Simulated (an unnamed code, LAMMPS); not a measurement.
# Structural relaxation of glassy 32SiO2-44B2O3-12CaO-12K2O (mol %) (128 atoms), part 2 of 3

How does glassy 32SiO2-44B2O3-12CaO-12K2O (mol %) (128 atoms) relax, and what do bonds, charges and levels look like afterwards?

unnamed code; Kohn-Sham DFT, PBE, PAW (set soft_2), plane waves.

The cell: 11 Si, 30 B, 4 Ca, 8 K and 75 O. The quench rate of 20 K/ps far exceeds what a furnace or splat quench reaches. The starting topology of bonds comes from the classical model. The Brillouin zone is sampled at Γ only, in a cell whose shortest periodic width is 12 Å.

So far. Step 3 (Single point at the start): The r.m.s. force component of 1.1 eV/Å sets the starting point.

### Step 4. Relaxation

The atoms are relaxed in the fixed cell, aiming at the force tolerance of the input.

input.yaml reads:

```yaml
crystal:
  lattice:
    - [11.93712, 0.0, 0.0]
    - [0.0, 11.93712, 0.0]
    - [0.0, 0.0, 11.93712]
  atoms:
    [... the 128 atom lines of step 3 ...]
kpoints:
  mp_grid: { grid: [1, 1, 1] }
hamiltonian:
  xc: pbe
scf:
  occupations: { method: gaussian, width: 0.025 }
output:
  forces: true
relax:
  f_tol: 0.05
  max_steps: 120
```

Command:

```
$ dft run input.yaml --threads 8 --pin off --max-ram 15872MiB --backend cpu --events-out ev --progress --plain --runs-dir out
```

Numbers of over 12 decimals in the logs are rounded to 6 here.

Log:

```text
[...]
Crystal: 128 atoms, lattice volume = 1700.978 Å³
Basis set: ecut = 420 eV, 33131 PW (Γ), exchange–correlation on 160×160×160 points (8 copies of the dense FFT grid, shifted against one another)
Bands: 476, of which v1, the nominal top of the filled ones, is band 348 counted from 1 (347 counted from 0)
Symmetry: 1 space group operations
[...]
k-points: 1
[...]
SCF iter   1: F=—  HF=-73911.896123 eV  |F-HF|=—  |Δ(HF+E_count)|=         —  Δρ=3.47e-3  dr2=3.72e-1  ethr=1.77e-3  ⟨swp⟩=7.0  Hψ=2307  notcnv=0  defer=113
[...]
SCF iter   7: F=-73911.821353 eV  HF=-73911.821356 eV  |F-HF|=2.56e-6  |Δ(HF+E_count)|=   4.31e-5  Δρ=3.89e-5  dr2=2.60e-5  ethr=8.98e-9  ⟨swp⟩=2.0  Hψ=1391  notcnv=0
SCF 1 converged in 7 iterations: F = -73911.821353 eV  dr2 = 2.60e-5
[...]
relax step   1: F+E_penalty+E_count = -73911.82135322 eV  Δ(F+E_penalty+E_count) = +0.000e0 eV  max|allowed force component| = 4.058e0 eV/Å  Δτ_max = 0.0000 Å  (7 SCF iters, dr2 threshold 6.25e-5 eV, accepted)
[...]
relax step   2: F+E_penalty+E_count = -73917.83985399 eV  Δ(F+E_penalty+E_count) = -6.019e0 eV  max|allowed force component| = 2.509e0 eV/Å  Δτ_max = 0.1948 Å  (7 SCF iters, dr2 threshold 1.00e-4 eV, accepted)
[...]
relax step   3: F+E_penalty+E_count = -73921.31951188 eV  Δ(F+E_penalty+E_count) = -3.480e0 eV  max|allowed force component| = 8.239e-1 eV/Å  Δτ_max = 0.1949 Å  (7 SCF iters, dr2 threshold 1.00e-4 eV, accepted)
relax step   4: F+E_penalty+E_count = -73922.66889841 eV  Δ(F+E_penalty+E_count) = -1.349e0 eV  max|allowed force component| = 7.594e-1 eV/Å  Δτ_max = 0.1938 Å  (7 SCF iters, dr2 threshold 7.32e-5 eV, accepted)
relax step   5: F+E_penalty+E_count = -73923.37758025 eV  Δ(F+E_penalty+E_count) = -7.087e-1 eV  max|allowed force component| = 1.048e0 eV/Å  Δτ_max = 0.1934 Å  (7 SCF iters, dr2 threshold 6.22e-5 eV, accepted)
relax step   6: F+E_penalty+E_count = -73923.88789150 eV  Δ(F+E_penalty+E_count) = -5.103e-1 eV  max|allowed force component| = 3.589e-1 eV/Å  Δτ_max = 0.1929 Å  (7 SCF iters, dr2 threshold 1.00e-4 eV, accepted)
relax step   7: F+E_penalty+E_count = -73924.27080149 eV  Δ(F+E_penalty+E_count) = -3.829e-1 eV  max|allowed force component| = 3.989e-1 eV/Å  Δτ_max = 0.2000 Å  (7 SCF iters, dr2 threshold 1.51e-5 eV, accepted)
relax step   8: F+E_penalty+E_count = -73924.56655010 eV  Δ(F+E_penalty+E_count) = -2.957e-1 eV  max|allowed force component| = 3.096e-1 eV/Å  Δτ_max = 0.1992 Å  (7 SCF iters, dr2 threshold 1.87e-5 eV, accepted)
relax step   9: F+E_penalty+E_count = -73924.78035581 eV  Δ(F+E_penalty+E_count) = -2.138e-1 eV  max|allowed force component| = 2.679e-1 eV/Å  Δτ_max = 0.1919 Å  (7 SCF iters, dr2 threshold 5.77e-5 eV, accepted)
relax step  10: F+E_penalty+E_count = -73924.97045968 eV  Δ(F+E_penalty+E_count) = -1.901e-1 eV  max|allowed force component| = 1.978e-1 eV/Å  Δτ_max = 0.2000 Å  (7 SCF iters, dr2 threshold 4.32e-5 eV, accepted)
relax step  11: F+E_penalty+E_count = -73925.14314262 eV  Δ(F+E_penalty+E_count) = -1.727e-1 eV  max|allowed force component| = 1.904e-1 eV/Å  Δτ_max = 0.1959 Å  (7 SCF iters, dr2 threshold 2.13e-5 eV, accepted)
relax step  12: F+E_penalty+E_count = -73925.26145385 eV  Δ(F+E_penalty+E_count) = -1.183e-1 eV  max|allowed force component| = 4.478e-1 eV/Å  Δτ_max = 0.1951 Å  (7 SCF iters, dr2 threshold 1.98e-5 eV, accepted)
relax step  13: F+E_penalty+E_count = -73925.34015217 eV  Δ(F+E_penalty+E_count) = -7.870e-2 eV  max|allowed force component| = 8.378e-1 eV/Å  Δτ_max = 0.1960 Å  (6 SCF iters, dr2 threshold 1.00e-4 eV, accepted)
relax step  14: F+E_penalty+E_count = -73925.47662397 eV  Δ(F+E_penalty+E_count) = -1.365e-1 eV  max|allowed force component| = 2.715e-1 eV/Å  Δτ_max = 0.1947 Å  (6 SCF iters, dr2 threshold 1.00e-4 eV, accepted)
relax step  15: F+E_penalty+E_count = -73925.57683855 eV  Δ(F+E_penalty+E_count) = -1.002e-1 eV  max|allowed force component| = 3.352e-1 eV/Å  Δτ_max = 0.2000 Å  (7 SCF iters, dr2 threshold 7.74e-6 eV, accepted)
relax step  16: F+E_penalty+E_count = -73925.69132738 eV  Δ(F+E_penalty+E_count) = -1.145e-1 eV  max|allowed force component| = 3.709e-1 eV/Å  Δτ_max = 0.1950 Å  (7 SCF iters, dr2 threshold 1.18e-5 eV, accepted)
relax step  17: F+E_penalty+E_count = -73925.79913526 eV  Δ(F+E_penalty+E_count) = -1.078e-1 eV  max|allowed force component| = 3.710e-1 eV/Å  Δτ_max = 0.1951 Å  (6 SCF iters, dr2 threshold 1.00e-4 eV, accepted)
relax step  18: F+E_penalty+E_count = -73925.89445310 eV  Δ(F+E_penalty+E_count) = -9.532e-2 eV  max|allowed force component| = 3.197e-1 eV/Å  Δτ_max = 0.1951 Å  (6 SCF iters, dr2 threshold 1.00e-4 eV, accepted)
relax step  19: F+E_penalty+E_count = -73925.97750519 eV  Δ(F+E_penalty+E_count) = -8.305e-2 eV  max|allowed force component| = 2.818e-1 eV/Å  Δτ_max = 0.1954 Å  (6 SCF iters, dr2 threshold 7.59e-5 eV, accepted)
relax step  20: F+E_penalty+E_count = -73926.03362368 eV  Δ(F+E_penalty+E_count) = -5.612e-2 eV  max|allowed force component| = 3.483e-1 eV/Å  Δτ_max = 0.1939 Å  (6 SCF iters, dr2 threshold 5.90e-5 eV, accepted)
relax step  21: F+E_penalty+E_count = -73926.06900267 eV  Δ(F+E_penalty+E_count) = -3.538e-2 eV  max|allowed force component| = 3.320e-1 eV/Å  Δτ_max = 0.1916 Å  (6 SCF iters, dr2 threshold 9.43e-5 eV, accepted)
relax step  22: F+E_penalty+E_count = -73926.10152609 eV  Δ(F+E_penalty+E_count) = -3.252e-2 eV  max|allowed force component| = 5.789e-1 eV/Å  Δτ_max = 0.2000 Å  (7 SCF iters, dr2 threshold 1.00e-4 eV, accepted)
relax step  23: F+E_penalty+E_count = -73926.15293297 eV  Δ(F+E_penalty+E_count) = -5.141e-2 eV  max|allowed force component| = 2.313e-1 eV/Å  Δτ_max = 0.0838 Å  (6 SCF iters, dr2 threshold 1.00e-4 eV, accepted)
relax step  24: F+E_penalty+E_count = -73926.14956253 eV  Δ(F+E_penalty+E_count) = +3.370e-3 eV  max|allowed force component| = 4.613e-1 eV/Å  Δτ_max = 0.2000 Å  (7 SCF iters, dr2 threshold 8.54e-6 eV, rejected (line search))
relax step  25: F+E_penalty+E_count = -73926.19992184 eV  Δ(F+E_penalty+E_count) = -4.699e-2 eV  max|allowed force component| = 1.531e-1 eV/Å  Δτ_max = 0.0955 Å  (9 SCF iters, accepted)
relax step  26: F+E_penalty+E_count = -73926.21768663 eV  Δ(F+E_penalty+E_count) = -1.776e-2 eV  max|allowed force component| = 2.449e-1 eV/Å  Δτ_max = 0.0976 Å  (7 SCF iters, dr2 threshold 3.74e-6 eV, accepted)
relax step  27: F+E_penalty+E_count = -73926.20197021 eV  Δ(F+E_penalty+E_count) = +1.572e-2 eV  max|allowed force component| = 4.845e-1 eV/Å  Δτ_max = 0.1185 Å  (7 SCF iters, dr2 threshold 2.63e-5 eV, rejected (line search))
relax step  28: F+E_penalty+E_count = -73926.24198720 eV  Δ(F+E_penalty+E_count) = -2.430e-2 eV  max|allowed force component| = 1.410e-1 eV/Å  Δτ_max = 0.0592 Å  (9 SCF iters, accepted)
relax step  29: F+E_penalty+E_count = -73926.25498749 eV  Δ(F+E_penalty+E_count) = -1.300e-2 eV  max|allowed force component| = 6.228e-2 eV/Å  Δτ_max = 0.0732 Å  (7 SCF iters, dr2 threshold 6.59e-6 eV, accepted)
relax step  30: F+E_penalty+E_count = -73926.26240015 eV  Δ(F+E_penalty+E_count) = -7.413e-3 eV  max|allowed force component| = 1.192e-1 eV/Å  Δτ_max = 0.1109 Å  (9 SCF iters, accepted)
relax step  31: F+E_penalty+E_count = -73926.27012149 eV  Δ(F+E_penalty+E_count) = -7.721e-3 eV  max|allowed force component| = 1.092e-1 eV/Å  Δτ_max = 0.1521 Å  (7 SCF iters, dr2 threshold 2.77e-6 eV, accepted)
relax step  32: F+E_penalty+E_count = -73926.28492813 eV  Δ(F+E_penalty+E_count) = -1.481e-2 eV  max|allowed force component| = 1.645e-1 eV/Å  Δτ_max = 0.1926 Å  (7 SCF iters, dr2 threshold 1.00e-5 eV, accepted)
relax step  33: F+E_penalty+E_count = -73926.30155781 eV  Δ(F+E_penalty+E_count) = -1.663e-2 eV  max|allowed force component| = 1.776e-1 eV/Å  Δτ_max = 0.1973 Å  (7 SCF iters, dr2 threshold 2.27e-5 eV, accepted)
relax step  34: F+E_penalty+E_count = -73926.31266335 eV  Δ(F+E_penalty+E_count) = -1.111e-2 eV  max|allowed force component| = 1.073e-1 eV/Å  Δτ_max = 0.1711 Å  (7 SCF iters, dr2 threshold 3.15e-5 eV, accepted)
relax step  35: F+E_penalty+E_count = -73926.32178429 eV  Δ(F+E_penalty+E_count) = -9.121e-3 eV  max|allowed force component| = 7.787e-2 eV/Å  Δτ_max = 0.0420 Å  (6 SCF iters, dr2 threshold 4.20e-6 eV, accepted)
relax step  36: F+E_penalty+E_count = -73926.30292109 eV  Δ(F+E_penalty+E_count) = +1.886e-2 eV  max|allowed force component| = 1.412e-1 eV/Å  Δτ_max = 0.2000 Å  (10 SCF iters, rejected (line search))
relax step  37: F+E_penalty+E_count = -73926.33296163 eV  Δ(F+E_penalty+E_count) = -1.118e-2 eV  max|allowed force component| = 6.291e-2 eV/Å  Δτ_max = 0.0767 Å  (9 SCF iters, accepted)
relax step  38: F+E_penalty+E_count = -73926.33089867 eV  Δ(F+E_penalty+E_count) = +2.063e-3 eV  max|allowed force component| = 1.295e-1 eV/Å  Δτ_max = 0.0795 Å  (8 SCF iters, rejected (line search))
relax step  39: F+E_penalty+E_count = -73926.33525678 eV  Δ(F+E_penalty+E_count) = -2.295e-3 eV  max|allowed force component| = 7.077e-2 eV/Å  Δτ_max = 0.0382 Å  (8 SCF iters, accepted)
relax step  40: F+E_penalty+E_count = -73926.33506677 eV  Δ(F+E_penalty+E_count) = +1.900e-4 eV  max|allowed force component| = 1.003e-1 eV/Å  Δτ_max = 0.0197 Å  (5 SCF iters, dr2 threshold 3.27e-6 eV, rejected (line search))
[...]
relax step  41: F+E_penalty+E_count = -73926.33641044 eV  Δ(F+E_penalty+E_count) = -1.154e-3 eV  max|allowed force component| = 2.095e-2 eV/Å  Δτ_max = 0.0098 Å  (7 SCF iters, accepted)
SCF converged after 7 iterations
Free energy (F): -73926.336410 eV
[...]
Internal energy: -73926.336410 eV  (E = F + TS)
E sigma→0 (E₀):  -73926.336410 eV
Fermi energy:    5.076506 eV
[...]
--- Forces (eV/Å), atoms counted from 1 ---
  atom   1  Si    -0.00511781     0.00046236     0.00140751
  atom   2  Si    -0.00420460    -0.00014464     0.00047809
  atom   3  Si     0.00157335     0.00010506     0.00526821
  atom   4  Si    -0.00699114     0.00333463    -0.00446788
  atom   5  Si    -0.00172673     0.00176235     0.00571405
  atom   6  Si     0.00226501    -0.00211403     0.00081929
  atom   7  Si     0.00849416    -0.00436826    -0.00538834
  atom   8  Si    -0.00513431     0.00224668    -0.00599662
  atom   9  Si    -0.00937472     0.00255014    -0.00413006
  atom  10  Si    -0.00007437    -0.00952568    -0.00133295
  atom  11  Si     0.00125655    -0.00761084    -0.00871728
  atom  12  B     -0.00404362     0.00046774    -0.00188049
  atom  13  B      0.00473383     0.00088119     0.00082765
  atom  14  B      0.00198017     0.00003165    -0.00094810
[...]
atom 127  O      0.00103217    -0.00329758    -0.00120814
  atom 128  O     -0.00157048     0.00599263     0.00273617
  max |Σ_I F_I| component: 2.13e-5 eV/Å
--- Relaxed structure (41 steps of the walk, 36 accepted, 0 SCFs on fresh bases) ---
  F+E_penalty+E_count = -73926.33641044 eV   max|allowed force component| = 2.095e-2 eV/Å
  atoms:
    - { symbol: Si, position: [0.416302, 0.737148, 0.776115] }
    - { symbol: Si, position: [0.618999, 0.113804, 0.059062] }
    - { symbol: Si, position: [0.617221, 0.140564, 0.449261] }
    - { symbol: Si, position: [0.570567, 0.657226, 0.432734] }
[...]
- { symbol: O, position: [0.925905, 0.499114, 0.432292] }
```

It took 7.4 min on 8 threads of Arm Neoverse V1, shared host; peak memory 2.4 GiB.

Step by step (22 of 41):

```
step  energy less that of the first step (eV)  largest force component (eV/Å)
   1                                   0.0000                          4.0581
   3                                  -9.4982                          0.8239
   5                                 -11.5562                          1.0477
   7                                 -12.4494                          0.3989
   9                                 -12.9590                          0.2679
  11                                 -13.3218                          0.1904
  12                                 -13.4401                          0.4478
  14                                 -13.6553                          0.2715
  16                                 -13.8700                          0.3709
  18                                 -14.0731                          0.3197
  20                                 -14.2123                          0.3483
  22                                 -14.2802                          0.5789
  24                                 -14.3282                          0.4613
  26                                 -14.3963                          0.2449
  28                                 -14.4206                          0.1410
  30                                 -14.4410                          0.1192
  31                                 -14.4488                          0.1092
  33                                 -14.4802                          0.1776
  35                                 -14.5004                          0.0779
  37                                 -14.5116                          0.0629
  39                                 -14.5139                          0.0708
  41                                 -14.5151                          0.0210
```

Relaxation steps 24, 27, 36, 38, 40 were tried and not accepted.

The atoms that moved most (Å):

```
atom      dx      dy      dz  length
 K48  -2.051  -1.077   0.572   2.386
 K52  -1.475  -1.101  -0.662   1.956
 K46  -0.276  -1.629  -0.983   1.922
 K49   0.783  -1.131   0.754   1.569
 K50  -0.537  -0.237  -1.081   1.230
 O94   0.314  -1.035  -0.374   1.145
O120   0.015   0.376   0.884   0.961
 O68   0.607  -0.154  -0.602   0.869
```

The relaxation changed the energy by -113 meV/atom, and atoms moved by 0.55 Å r.m.s., 2.4 Å at most.

### Step 5. Local order after relaxation

Bonds before and after, by the cutoffs listed below:

```
pair  bonds before  bonds after  mean before (Å)  mean after (Å)  spread before (Å)  spread after (Å)
 O-B           101          101            1.435           1.434              0.055             0.074
O-Si            44           44            1.635           1.642              0.037             0.032
 O-K            31           43            3.086           2.834              0.132             0.158
O-Ca            24           22            2.457           2.387              0.129             0.136
```

Density 2.25 g/cm³, 13.29 Å³ an atom.

g(r), total and by pair (bins of 0.2 Å):

```
r (Å)  total   O-O   O-B   O-Si   O-K  O-Ca   B-B
 1.30   1.74  0.00  6.35   0.00  0.00  0.00  0.00
 1.50   2.37  0.00  8.17   1.32  0.00  0.00  0.00
 1.70   1.33  0.00  0.44  12.03  0.00  0.00  0.00
 1.90   0.00  0.00  0.00   0.00  0.00  0.00  0.00
 2.10   0.02  0.00  0.00   0.00  0.00  0.50  0.00
 2.30   0.85  1.94  0.00   0.00  0.00  5.05  0.00
 2.50   1.42  3.54  0.10   0.00  0.17  2.61  1.37
 2.70   1.25  1.85  0.00   0.11  2.80  0.62  4.19
 2.90   0.72  0.48  0.17   0.29  2.04  0.00  0.92
 3.10   0.82  0.52  1.12   0.50  1.08  1.19  0.32
 3.30   1.09  0.88  1.67   1.36  0.30  0.00  0.00
 3.50   1.16  0.86  1.55   1.61  0.65  0.55  0.61
 3.70   1.28  0.60  2.17   1.91  1.06  1.15  0.56
 3.90   1.19  0.84  1.28   2.15  1.04  1.18  1.21
 4.10   0.85  0.68  0.84   1.00  0.88  1.76  1.08
 4.30   0.89  1.11  0.70   0.88  0.97  0.87  1.05
 4.50   1.20  1.56  0.78   0.69  1.50  1.33  1.56
 4.70   1.22  1.68  0.94   0.74  1.54  1.22  1.16
 4.90   1.04  1.24  0.68   1.02  0.66  1.23  1.18
 5.10   0.85  0.91  0.81   0.82  0.91  0.70  0.93
 5.30   0.89  0.72  1.10   1.05  0.80  0.48  1.07
 5.50   0.93  0.83  1.06   1.19  0.60  0.74  0.75
 5.70   1.00  0.89  1.37   1.26  0.48  0.62  0.65
 5.90   1.01  0.89  1.27   0.99  0.91  0.78  0.83
```

Bonds by pair of elements; cutoffs follow the first minimum of g(r), held within bounds set by covalent radii, and pairs that aren't listed don't count as bonded:

```
pair A-B  cutoff (Å)  bonds  mean length (Å)  spread (Å)  shortest (Å)  B about A  A about B
     O-B        1.83    101             1.43       0.074          1.32       1.35       3.37
    O-Si        2.08     44             1.64       0.032          1.56      0.587          4
     O-K        3.27     43             2.83       0.158          2.56      0.573       5.38
    O-Ca        2.88     22             2.39       0.136          2.14      0.293        5.5
```

How many atoms have how many bonded neighbours:

```
element  mean   2   3   4  5  6  7
      B  3.37   0  19  11  0  0  0
     Ca   5.5   0   0   0  2  2  0
      K  5.38   0   0   2  3  1  2
      O   2.8  23  44   8  0  0  0
     Si     4   0   0  11  0  0  0
```

Bond angles (no mean is given where the spread exceeds 20°):

```
 angle  count  mean (°)  spread (°)
 O-B-O    123       114         7.1
 O-K-O     99         -           -
O-Si-O     66       109         5.1
 B-O-K     60       106        15.2
O-Ca-O     50         -           -
```

Oxygen atoms by the number of network formers (Si, P, Ge, B, Al, As, Ga) bound to them:

```
network formers bound to O  O atoms  per cent
                         0        0         0
                         1        6         8
                         2       68      90.7
                         3        1       1.3
```

Network units: each former by its oxygen neighbours and how many of them bridge to another former:

```
former  O neighbours  bridging O  atoms
    Si             4           3      1
    Si             4           4     10
     B             3           2      5
     B             3           3     14
     B             4           4     11
```

Bond length by coordination (bonds to H left out):

```
element  coordination  atoms  mean bond length (Å)
      B             3     19                  1.39
      B             4     11                  1.49
     Ca             5      2                  2.39
     Ca             6      2                  2.38
      K             4      2                  2.73
      K             5      3                  2.83
      K             6      1                  2.85
      K             7      2                  2.89
      O             2     23                  1.50
      O             3     44                  1.92
      O             4      8                  2.14
```

Rings of the network by King's shortest-path rule, up to 12 atoms, one path for each pair of neighbours; H, halogens, alkali and alkaline-earth atoms are left out, and the last column divides by all other atoms, bonded or not:

```
ring size (atoms)  rings  per network atom
                8      3             0.026
               10     10             0.086
               12     15             0.129
```

For some of the pairs, g(r) has its first main peak near 2.4 Å (O-O), 1.4 Å (O-B), 1.6 Å (O-Si), 2.7 Å (O-K), 2.4 Å (O-Ca) and 2.7 Å (B-B). By these cutoffs 63 % of B atoms have 3, 50 % of Ca atoms have 5 and as many 6, 38 % of K atoms have 5 and 59 % of O atoms have 3 bonded neighbours. The O-B-O angle averages 114° with a spread of 7°. 91 % of the oxygens bridge two formers (Si and B) and 8 % are non-bridging; 1 % join three. The commonest B unit has 3 oxygens, 3 of them shared with other formers (14 of 30 atoms). Rings of 12 atoms are the most common (54 % of those counted); sizes run from 8 to 12, where the search stops.

[end of part 2 of 3]

[Logs are printed without paths, hosts, clocks, repeated set-up lines and the standing remarks that a program may print on its own settings, such as how far it seeks lower states.]

[Hosts, paths, dates, database ids (printed as entryN), source tags and the programs' standing remarks are cut or masked in the printed files.]
